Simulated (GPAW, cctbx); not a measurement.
## Bonding in (ZnTe)3(HgTe)3 as X-rays see it

Question: by how much does bonding change the X-ray structure factors of (ZnTe)3(HgTe)3, and what does a routine refinement make of it?

The cell is a (ZnTe)3(HgTe)3 superlattice along [001] of the zinc-blende type, started at the mean lattice constant and relaxed freely, with no substrate. All numbers below are calculated.

### 1. Find the equilibrium geometry

The density hangs on the geometry, so cell and atoms are relaxed first, with the symmetry held. The cutoff is set higher than for the density because stress converges slowly with plane waves.

Settings: GPAW 26.7.0, PBE, 570 eV, 5×5×2 k-points (along the axes of the calculation cell), Fermi–Dirac width 0.1 eV, BFGS to 0.03 eV/Å.

```text
cell
1.0
     4.543161069    0.000000000    0.000000000
     0.000000000    4.543161069    0.000000000
     0.000000000    0.000000000   19.275000000
Zn Te Hg
3 6 3
Direct
0.000000000 0.000000000 0.833333333
0.500000000 0.500000000 0.000000000
0.000000000 0.000000000 0.166666667
0.500000000 0.000000000 0.916666667
0.000000000 0.500000000 0.083333333
0.500000000 0.000000000 0.250000000
0.000000000 0.500000000 0.416666667
0.500000000 0.000000000 0.583333333
0.000000000 0.500000000 0.750000000
0.500000000 0.500000000 0.333333333
0.000000000 0.000000000 0.500000000
0.500000000 0.500000000 0.666666667
```

```console
$ OMP_NUM_THREADS=1 mpirun -n 4 gpaw python run.py > gpaw.log
```

```text
BFGS:    0      -28.941658        1.031719
BFGS:    1      -28.971032        0.940823
BFGS:    2      -29.132696        0.415988
BFGS:    3      -29.147322        0.441733
...
BFGS:   15      -29.374796        0.045997
BFGS:   16      -29.375437        0.039383
BFGS:   17      -29.375851        0.019046
cell  4.5319 4.5319 19.2507  90.00 90.00 90.00
volume 395.377 A^3, largest force 0.019 eV/A, largest stress 0.07 GPa
```

After 17 steps the volume has changed by -0.6 % and the energy by -0.434 eV; the largest stress left is 0.07 GPa. It took 35 min on 4 cores of Arm Neoverse V1 (shared host), peak memory 2.3 GiB.

Relaxed structure: P-4m2 (no. 115), a = 4.5319 Å, b = 4.5319 Å, c = 19.2507 Å, α = 90.00°, β = 90.00°, γ = 90.00°.

```
atom  mult.    x    y       z
 Hg1      2  1/2  1/2  0.3197
 Hg2      1    0    0     1/2
 Te1      2  1/2    0  0.9235
 Te2      2  1/2    0  0.2287
 Te3      2    0  1/2  0.4099
 Zn1      2    0    0  0.8471
 Zn2      1  1/2  1/2       0
```

### 2. Density and charge transfer

X-rays see the whole electron density, so the PAW density is rebuilt with its core regions. Subtracting spherical free atoms from the same code cancels the cores and leaves the deformation density Δρ, the part due to bonding.

Settings: PBE, 450 eV, 6×6×2 k-points (along the axes of the calculation cell), Fermi–Dirac width 0.1 eV; primitive cell of 12 atoms.

```console
$ OMP_NUM_THREADS=1 mpirun -n 4 gpaw python run.py > gpaw.log
```

```text
|iter:   1|       0s |  -29.861939 | +0.97 |       |
|iter:   2|       7s |  -29.836037 | -0.25 | -1.36 |
|iter:   3|      14s |  -29.294726 | -0.70 | -1.42 |
...
|iter:  15|     103s |  -29.299884c| -6.83 | -5.94c|
|iter:  16|     109s |  -29.299884c| -7.28 | -6.12c|
|iter:  17|     115s |  -29.299884c| -7.56c| -6.42c|
```

```text
grid (48, 48, 192)  electrons 642.000  moved by bonding 2.208 e
deformation density beyond 0.5 A of the nuclei: max 0.126, min -0.065 e/A^3
atom        x       y       z   Voronoi charge  moment
Hg1    0.5000  0.5000  0.3197      0.177       0.00
Hg2    0.0000  0.0000  0.5000      0.175       0.00
Hg3    0.5000  0.5000  0.6803      0.177       0.00
Te4    0.5000  0.0000  0.9235     -0.147       0.00
Te5    0.0000  0.5000  0.0765     -0.147       0.00
Te6    0.5000  0.0000  0.2287     -0.160       0.00
Te7    0.0000  0.5000  0.4099     -0.174       0.00
Te8    0.5000  0.0000  0.5901     -0.174       0.00
Te9    0.0000  0.5000  0.7713     -0.160       0.00
Zn10   0.0000  0.0000  0.8471      0.143       0.00
Zn11   0.5000  0.5000  0.0000      0.148       0.00
Zn12   0.0000  0.0000  0.1529      0.143       0.00
mean inner potential of superposed free atoms 14.020 V
total magnetic moment 0.000 muB
```

Deformation density in a plane through the shortest contact of the Te atom at the origin, in 0.01 e/Å³ (clipped at ±99); x from -1.6 to 4.3 Å, y from 2.4 down to -2.4 Å:

```text
 -2   .   .  -4  -3  -1  -1   0   0   0   0   0   0   0   0   0
 -5  -2  -5  -4  -1   0   0   0   0   0  -1   0   0   0   0   0
 -4  -4  -1   3   3   1   0   0   0  -1  -1  -1   0   0   0   0
  0   2   6   8   5   1   0   1   0  -1  -2  -2  -1  -1   0   0
  0   3   5   5   1  -1   0   2   2  -2  -5  -5  -5  -2  -1  -1
  0   0   0  -2   .  -2   1   6   4  -4  -3   .  -4  -4  -2  -1
 -1  -1  -1   .   .   .   1   8   5  -5   .   .   .  -5  -2  -1
  0  -1  -1  -2   .  -1   2   6   4  -4  -4   .  -5  -4  -1   0
  0   0   0  -1  -1  -1   0   2   1  -2  -5  -5  -1   3   2   1
  0   1   1   0  -1  -1  -1   0   0  -1   0   3   7   7   4   1
  0   0   0   0   0  -1  -1   0   0   0   1   4   7   5   1   0
  0   0   0   0   0   0   0   0   0   0   0   1   1  -1   0  -2
  0   0   0   0   0   0   0   0   0   0  -1  -1  -1   .   .   1
```

Atoms in or within 0.15 Å of the plane: Te (0.0, 0.0), Zn (2.7, 0.0) Å. Dots mark points within about 0.45 Å of a nucleus; large values next to them are atomic features.

Te gains most (-0.16 e) and Hg loses most (+0.18 e), in averages over each element's sites; Te is the most electronegative element, but the order of the others doesn't follow electronegativity. Such charges fall far short of formal ones, since overlapping free atoms already put density on their neighbours. Along the shortest contact from the Te atom at the map's origin, Te–Zn at 2.70 Å, Δρ is +0.08 e/Å³ at the midpoint and highest, +0.08, 1.21 Å from Te (points within 0.5 Å of a nucleus left out): a modest build-up. At the midpoints of other shortest contacts it is +0.06 (Hg–Te, 2.85 Å) e/Å³. Point values carry grid noise of about 0.01 e/Å³. The run needed 17 iterations, 2.2 min.

### 3. From the density to structure factors

The Fourier components of Δρ, added to those of the free atoms, give the static X-ray structure factors; the Mott–Bethe relation turns them into the Fourier components V of the potential that fast electrons feel.

```text
static structure factors of the conventional cell: F in electrons, V (Mott-Bethe) in volts
   h  k  l      d  |F| table  |F| free   |F| DFT   change   |V| free  |V| DFT  change %
   0  0  1 19.2507    65.021    65.045    65.034   -0.011     0.447    0.493     10.3
   0  0  2  9.6253     9.678     9.674     9.668   -0.007     0.064    0.071     11.0
   0  0  3  6.4169    32.408    32.370    32.319   -0.051     0.223    0.248     10.9
   0  0  4  4.8127    22.167    22.134    22.076   -0.058     0.155    0.170     10.2
   1  0  0  4.5319    47.743    47.697    47.675   -0.022     0.548    0.554      1.0
   1  0  1  4.4113     7.465     7.458     7.453   -0.005     0.088    0.089      1.5
   1  0  2  4.1002   128.225   128.151   128.065   -0.085     1.708    1.724      0.9
   0  0  5  3.8501    85.426    85.311    84.959   -0.352     0.515    0.576     11.7
   1  0  3  3.7018   396.406   396.484   396.589    0.105     7.304    7.273     -0.4
   1  0  4  3.2993    68.753    68.789    68.931    0.142     1.243    1.224     -1.6
   0  0  6  3.2084    33.603    33.374    32.681   -0.693     0.656    0.574    -12.6
   1  1  0  3.2045    26.095    25.837    25.033   -0.804     0.933    0.837    -10.3
   1  1  1  3.1610    92.377    92.401    92.474    0.073     1.085    1.076     -0.8
   1  1  2  3.0405    14.842    14.849    14.856    0.007     0.179    0.178     -0.4
```

The largest X-ray change is -0.80 e on 110, 3.1 % of |F|. For electrons V goes as (Z − F)/g², so a change of F counts against Z − F, which is small at low angle and wherever the atoms' terms cancel: |V| of 006 moves by -12.6 % (0.66 to 0.57 V) against -2.1 % in |F|. The last three rows still change by up to 0.80 e; the table stops while the angles are still low. The tabulated Hartree–Fock atoms differ from the free DFT atoms by up to 0.26 e, so the choice of reference atom matters too.

### 4. Refining ordinary atoms against data with bonding

Routine crystallography fits spherical atoms. To see the bias, intensities are simulated from tabulated atoms plus the DFT change ΔF, so that bonding alone can misfit (18152 reflections of the full sphere, merged to the counts below, to 0.45 Å, 1.5 % proportional noise plus counting noise, assumed isotropic U as listed, Δρ smeared by the mean U) and refined with cctbx over different ranges.

```csv
range,data,R1,GooF,U Hg1 (true 0.0041),U Hg2 (true 0.0041),U Te1 (true 0.0049),U Te2 (true 0.0049),largest shift (Å),"Δρ max, min (e/Å³)"
all data,2621,0.0069,0.94,0.0041,0.0041,0.0049,0.0049,0.0002,"0.53, -0.86"
"low resolution, d > 0.84",457,0.0053,0.96,0.0041,0.0041,0.0050,0.0049,0.0004,"0.25, -0.27"
"high order, d < 0.75",2004,0.0078,0.94,0.0041,0.0041,0.0049,0.0049,0.0002,"0.54, -0.76"
"occupancies free, d > 0.7",756,0.0054,0.95,0.0041,0.0041,0.0049,0.0049,0.0004,"0.27, -0.33"
```

With all data GooF is 0.94, so at this noise the bonding hardly shows; the top residual peak, near noise level, lies 0.48 Å from Zn and 2.47 Å from Te. No U is off by more than 3 s.u. at low resolution. With Hg1 held at 1 and the scale free, the other occupancies refine to Hg2 1.000(0.001), Te1 0.997(0.001), Te2 0.998(0.001) and Te3 1.000(0.001), on sites that are all full: they absorb part of the misfit, and only ratios to the fixed site mean anything.

### 5. Answer

Bonding moves 2.21 e in the primitive cell of (ZnTe)3(HgTe)3 and changes the structure factors of the conventional cell in the table above by at most 0.80 e (110, 3.1 %). The shortest bond, Te–Zn, has Δρ = +0.08 e/Å³ at its midpoint. With all data GooF is 0.94, so at this noise the bonding hardly shows. Limits: static density, frozen cores, no spin–orbit coupling.

[Outputs are excerpts: Python notices, other lines and further rows are left out; steps that failed or that the build refused (PBEsol, TPSS) are not shown.]

[Logs are printed without paths, hosts, clocks, repeated set-up lines and the standing remarks that a program may print on its own settings, such as how far it seeks lower states.]
